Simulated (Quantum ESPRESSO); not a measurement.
# Carriers in GaAs (2H polytype, cell built by hand), part 4 of 7

Aim: where do the bands of GaAs (2H polytype, cell built by hand) have their extrema, how heavy are electrons and holes, and what Seebeck coefficient follows?

Quantum ESPRESSO 7.5; DFT PBEsol, scalar-relativistic, plane waves, GBRV ultrasoft pseudopotentials.

So far, gap on the ground-state mesh (eV): step 2 (a first look on a coarse mesh) 0.483; step 3 (relaxation) 0.449; step 4 (ground state) 0.450. The relaxed cell has a = 3.986, c = 6.571 Å (conventional setting).

**5. Band mesh and path**

A mesh of 18×18×8 points at fixed density shows where the extrema lie and feeds the interpolation.

nscf.in reads:

```
 &control
  verbosity = 'high'
    calculation='nscf',
    prefix='x',
    outdir='./tmp',
    pseudo_dir='./pseudo',
 /
 &system
  nbnd = 34
    ibrav=0,
    nat=4,
    ntyp=2,
    ecutwfc=45.0,
    ecutrho=270.0,
    occupations='fixed',
 /
 &electrons
  diago_full_acc = .true.
  diago_thr_init = 1.0d-9
    conv_thr=1.0d-12,
    mixing_beta=0.7,
    electron_maxstep=100,
 /
ATOMIC_SPECIES
 Ga     69.7230  Ga.upf
 As     74.9216  As.upf
CELL_PARAMETERS angstrom
     3.986216431    0.000000000    0.000000000
    -1.993108216    3.452164694    0.000000000
     0.000000000    0.000000000    6.570643311
ATOMIC_POSITIONS crystal
 Ga     0.333333333   0.666666667   0.000518689
 Ga     0.666666667   0.333333333   0.500518689
 As     0.333333333   0.666666667   0.374481311
 As     0.666666667   0.333333333   0.874481311
K_POINTS automatic
 18 18 8 0 0 0
```

The run is started by

```console
$ OMP_NUM_THREADS=1 mpirun -n 4 pw.x -nk 4 -in nscf.in > nscf.out
```

Log:

```text
[banner, memory and clock lines left out]
Program PWSCF v.7.5

     Atomic positions and unit cell read from directory:
     ./tmp/x.save/

     Message from routine setup:
     using ibrav=0 with symmetry is DISCOURAGED, use correct ibrav instead

     G-vector sticks info

     bravais-lattice index     =            0
     lattice parameter (alat)  =       7.5329  a.u.
     unit-cell volume          =     610.1785 (a.u.)^3
     number of atoms/cell      =            4
     number of atomic types    =            2
     number of electrons       =        48.00
     number of Kohn-Sham states=           34
     kinetic-energy cutoff     =      45.0000  Ry
     charge density cutoff     =     270.0000  Ry
     Exchange-correlation= SLA  PW   PSX  PSC
                           (   1   4  10   8   0   0   0)

     celldm(1)=   7.532857  celldm(2)=   0.000000  celldm(3)=   0.000000
     celldm(4)=   0.000000  celldm(5)=   0.000000  celldm(6)=   0.000000

     crystal axes: (cart. coord. in units of alat)
               a(1) = (   1.000000   0.000000   0.000000 )
               a(2) = (  -0.500000   0.866025   0.000000 )
               a(3) = (   0.000000   0.000000   1.648341 )

     reciprocal axes: (cart. coord. in units 2 pi/alat)
               b(1) = (  1.000000  0.577350 -0.000000 )
               b(2) = (  0.000000  1.154701  0.000000 )
               b(3) = (  0.000000 -0.000000  0.606671 )

     PseudoPot. # 1 for Ga read from file:
     ./pseudo/Ga.upf
     Pseudo is Ultrasoft + core correction, Zval = 19.0
     Using radial grid of  871 points,  6 beta functions with:
                l(1) =   0
                l(2) =   0
                l(3) =   1
                l(4) =   1
                l(5) =   2
                l(6) =   2
     Q(r) pseudized with  8 coefficients,  rinner =    1.250   1.250   1.250
                                                       1.250   1.250

     PseudoPot. # 2 for As read from file:
     ./pseudo/As.upf
     Pseudo is Ultrasoft + core correction, Zval =  5.0
     Using radial grid of  875 points,  6 beta functions with:
                l(1) =   0
                l(2) =   0
                l(3) =   1
                l(4) =   1
                l(5) =   2
                l(6) =   2
     Q(r) pseudized with  8 coefficients,  rinner =    1.300   1.300   1.300
                                                       1.300   1.300

     atomic species   valence    mass     pseudopotential
     Ga               19.00    69.72300     Ga( 1.00)
     As                5.00    74.92160     As( 1.00)

     12 Sym. Ops. (no inversion) found ( 6 have fractional translation)

   Cartesian axes

     site n.     atom                  positions (alat units)
         1        Ga     tau(   1) = (  -0.0000000   0.5773503   0.0008550  )
         2        Ga     tau(   2) = (   0.5000000   0.2886751   0.8250254  )
         3        As     tau(   3) = (  -0.0000000   0.5773503   0.6172728  )
         4        As     tau(   4) = (   0.5000000   0.2886751   1.4414433  )

   Crystallographic axes

     site n.     atom                  positions (cryst. coord.)
         1        Ga     tau(   1) = (  0.3333333  0.6666667  0.0005187  )
         2        Ga     tau(   2) = (  0.6666667  0.3333333  0.5005187  )
         3        As     tau(   3) = (  0.3333333  0.6666667  0.3744813  )
         4        As     tau(   4) = (  0.6666667  0.3333333  0.8744813  )

     number of k points=   185
                       cart. coord. in units 2pi/alat
        k(    1) = (   0.0000000   0.0000000   0.0000000), wk =   0.0007716
        k(    2) = (   0.0000000   0.0000000   0.0758338), wk =   0.0015432
        k(    3) = (   0.0000000   0.0000000   0.1516677), wk =   0.0015432
        k(    4) = (   0.0000000   0.0000000   0.2275015), wk =   0.0015432
        k(    5) = (   0.0000000   0.0000000  -0.3033353), wk =   0.0007716
        k(    6) = (   0.0000000   0.0641500   0.0000000), wk =   0.0046296
        [...]

                       cryst. coord.
        k(    1) = (   0.0000000   0.0000000   0.0000000), wk =   0.0007716
        k(    2) = (   0.0000000   0.0000000   0.1250000), wk =   0.0015432
        k(    3) = (   0.0000000   0.0000000   0.2500000), wk =   0.0015432
        k(    4) = (   0.0000000   0.0000000   0.3750000), wk =   0.0015432
        k(    5) = (   0.0000000   0.0000000  -0.5000000), wk =   0.0007716
        k(    6) = (   0.0000000   0.0555556   0.0000000), wk =   0.0046296
        [...]

     Dense  grid:    45665 G-vectors     FFT dimensions: (  40,  40,  72)

     Smooth grid:    24803 G-vectors     FFT dimensions: (  36,  36,  54)

     Dynamical RAM for                 wfc:       1.61 MB

     Dynamical RAM for     wfc (w. buffer):       1.61 MB

     Dynamical RAM for           str. fact:       1.39 MB

     Dynamical RAM for           local pot:       0.00 MB

     Dynamical RAM for          nlocal pot:       3.42 MB

     Dynamical RAM for                qrad:       2.64 MB

     Dynamical RAM for          rho,v,vnew:       4.73 MB

     Dynamical RAM for           G-vectors:       2.80 MB

     Dynamical RAM for          h,s,v(r/c):       0.21 MB

     Dynamical RAM for          <psi|beta>:       0.04 MB

     Dynamical RAM for                 psi:       3.23 MB

     Dynamical RAM for                hpsi:       3.23 MB

     Dynamical RAM for                spsi:       3.23 MB

     Dynamical RAM for      wfcinit/wfcrot:       3.25 MB

     Dynamical RAM for           addusdens:      33.27 MB

     The potential is recalculated from file :
     ./tmp/x.save/charge-density

     Starting wfcs are   32 randomized atomic wfcs +    2 random wfcs

     Band Structure Calculation
     Davidson diagonalization with overlap

     Computing kpt #:     1  of    47 on this pool

     Computing kpt #:     2  of    47 on this pool

     Computing kpt #:     3  of    47 on this pool

     Computing kpt #:     4  of    47 on this pool

     Computing kpt #:     5  of    47 on this pool

     Computing kpt #:     6  of    47 on this pool

     Computing kpt #:     7  of    47 on this pool

     Computing kpt #:     8  of    47 on this pool

     Computing kpt #:     9  of    47 on this pool

     Computing kpt #:    10  of    47 on this pool

     Computing kpt #:    11  of    47 on this pool

     Computing kpt #:    12  of    47 on this pool

     Computing kpt #:    13  of    47 on this pool

     Computing kpt #:    14  of    47 on this pool

     Computing kpt #:    15  of    47 on this pool

     Computing kpt #:    16  of    47 on this pool

[...]
Computing kpt #:    40  of    47 on this pool

     Computing kpt #:    41  of    47 on this pool

     Computing kpt #:    42  of    47 on this pool

     Computing kpt #:    43  of    47 on this pool

     Computing kpt #:    44  of    47 on this pool

     Computing kpt #:    45  of    47 on this pool

     Computing kpt #:    46  of    47 on this pool

     Computing kpt #:    47  of    47 on this pool

     ethr =  1.00E-09,  avg # of iterations = 38.6

     End of band structure calculation

          k = 0.0000 0.0000 0.0000 (  3039 PWs)   bands (ev):

   -86.9859 -86.9851 -86.9844 -86.9844 -86.9839 -86.9839  -7.6783  -7.5962
    -7.5931  -7.5931  -7.5804  -7.5804  -7.5226  -7.5226  -7.5094  -7.5094
    -5.6144  -3.8501   0.4587   5.9801   5.9801   7.0582   7.2471   7.2471
     7.6967   7.8886  10.6892  10.6892  11.0670  12.6174  12.6174  14.3710
    15.2304  15.2304

          k = 0.0000 0.0000 0.0758 (  3063 PWs)   bands (ev):

   -86.9860 -86.9855 -86.9845 -86.9845 -86.9840 -86.9840  -7.6754  -7.5998
    -7.5927  -7.5927  -7.5810  -7.5810  -7.5220  -7.5220  -7.5098  -7.5098
    -5.5684  -3.9616   0.6600   6.0175   6.0175   6.2082   7.1816   7.1816
     7.9385   8.4232  10.7507  10.7507  11.0135  12.5066  12.5066  14.5042
    15.3790  15.3790

          k = 0.0000 0.0000 0.1517 (  3087 PWs)   bands (ev):

   -86.9863 -86.9856 -86.9846 -86.9846 -86.9842 -86.9842  -7.6673  -7.6096
    -7.5916  -7.5916  -7.5826  -7.5826  -7.5203  -7.5203  -7.5110  -7.5110
    -5.4326  -4.2403   1.2064   5.0882   6.1273   6.1273   7.0070   7.0070
     8.0864   8.9814  10.9236  10.9236  11.1830  12.2256  12.2256  14.8017
    15.0670  15.8124

          k = 0.0000 0.0000 0.2275 (  3056 PWs)   bands (ev):

   -86.9858 -86.9854 -86.9844 -86.9844 -86.9842 -86.9842  -7.6548  -7.6237
    -7.5898  -7.5898  -7.5849  -7.5849  -7.5179  -7.5179  -7.5129  -7.5129
    -5.2136  -4.5855   1.9923   3.9814   6.3013   6.3013   6.7717   6.7717
     8.3248   8.9316  11.1841  11.1841  11.8690  11.8690  11.9378  14.0680
    15.1819  16.2549

     [... levels at further points cut ...]
          k = 0.3333 0.5774-0.3033 (  3120 PWs)   bands (ev):

   -86.9859 -86.9859 -86.9848 -86.9848 -86.9848 -86.9848  -7.6919  -7.6919
    -7.5650  -7.5650  -7.5628  -7.5628  -7.5192  -7.5192  -7.5183  -7.5183
    -3.2410  -3.2410   0.4517   0.4517   3.3243   3.3243   5.4761   5.4761
     9.2331   9.2331  11.8795  11.8795  13.4282  13.4282  14.7970  14.7970
    15.2032  15.2032

     highest occupied, lowest unoccupied level (ev):     7.2471    7.6967

     XML data file, pseudopotentials, collected wavefunctions
```

Elapsed: 66 s, on 4 MPI ranks of Intel Xeon at 2.70GHz, shared host; peak memory 0.1 GiB.

This step gave:

```
gap on the band mesh : 0.4496 eV
```

[end of part 4 of 7]

[Launcher and loader lines and one remark on files are left out of these logs.]

[Logs are printed without paths, hosts, clocks, repeated set-up lines and the standing remarks that a program may print on its own settings, such as how far it seeks lower states.]

[Hosts, paths, dates, database ids (printed as entryN), source tags and the programs' standing remarks are cut or masked in the printed files.]
